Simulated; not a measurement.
```cif
data_mg3nbbi
_symmetry_space_group_name_H-M 'P3m1'
_symmetry_Int_Tables_number 156
_cell_length_a 4.7471
_cell_length_b 4.7471
_cell_length_c 6.1274
_cell_angle_alpha 90.000
_cell_angle_beta 90.000
_cell_angle_gamma 120.000
_cell_volume 119.58
loop_
_atom_site_label
_atom_site_type_symbol
_atom_site_symmetry_multiplicity
_atom_site_Wyckoff_symbol
_atom_site_fract_x
_atom_site_fract_y
_atom_site_fract_z
_atom_site_occupancy
Bi1 Bi 1 a 0.00000 0.00000 0.82851 1
Nb1 Nb 1 b 0.33333 0.66667 0.06477 1
Mg1 Mg 1 b 0.33333 0.66667 0.55119 1
Mg2 Mg 1 a 0.00000 0.00000 0.31797 1
Mg3 Mg 1 c 0.66667 0.33333 0.24156 1
_calc_subject 'A hypothetical structure for Mg3NbBi'
_calc_method 'DFT, PBE, plane-wave PAW, files of the set soft_1, scalar-relativistic, no spin, cell and ions relaxed at zero pressure; PAW set soft_1 (and 1 further level or step)'
_calc_program 'unnamed code'
_calc_settings_of_one_run 'cutoff 420 eV, 7×7×4 k-mesh, Fermi-Dirac occupations, smearing width 0.05 eV, PAW set soft 1'
_calc_cost '2 runs, 64 s in all on 4 threads of Arm Neoverse V1, shared host (the runs of this entry)'
_calc_notes 'Bands cross the Fermi level, so it is a metal or semimetal at this level. Spin-orbit coupling is left out, which can matter for elements this heavy. The runs have no spin, and magnetism wasn’t tested.'
_calc_space_group_relaxed 'P3m1'
_calc_conventional_cell 'a = 4.747, b = 4.747, c = 6.127 Å; α = 90.0°, β = 90.0°, γ = 120.0°'
_calc_volume_per_atom '23.92 Å³ (guess 24.96)'
```

[Logs are printed without paths, hosts, clocks, repeated set-up lines and the standing remarks that a program may print on its own settings, such as how far it seeks lower states.]

[Hosts, paths, dates, database ids (printed as entryN), source tags and the programs' standing remarks are cut or masked in the printed files.]
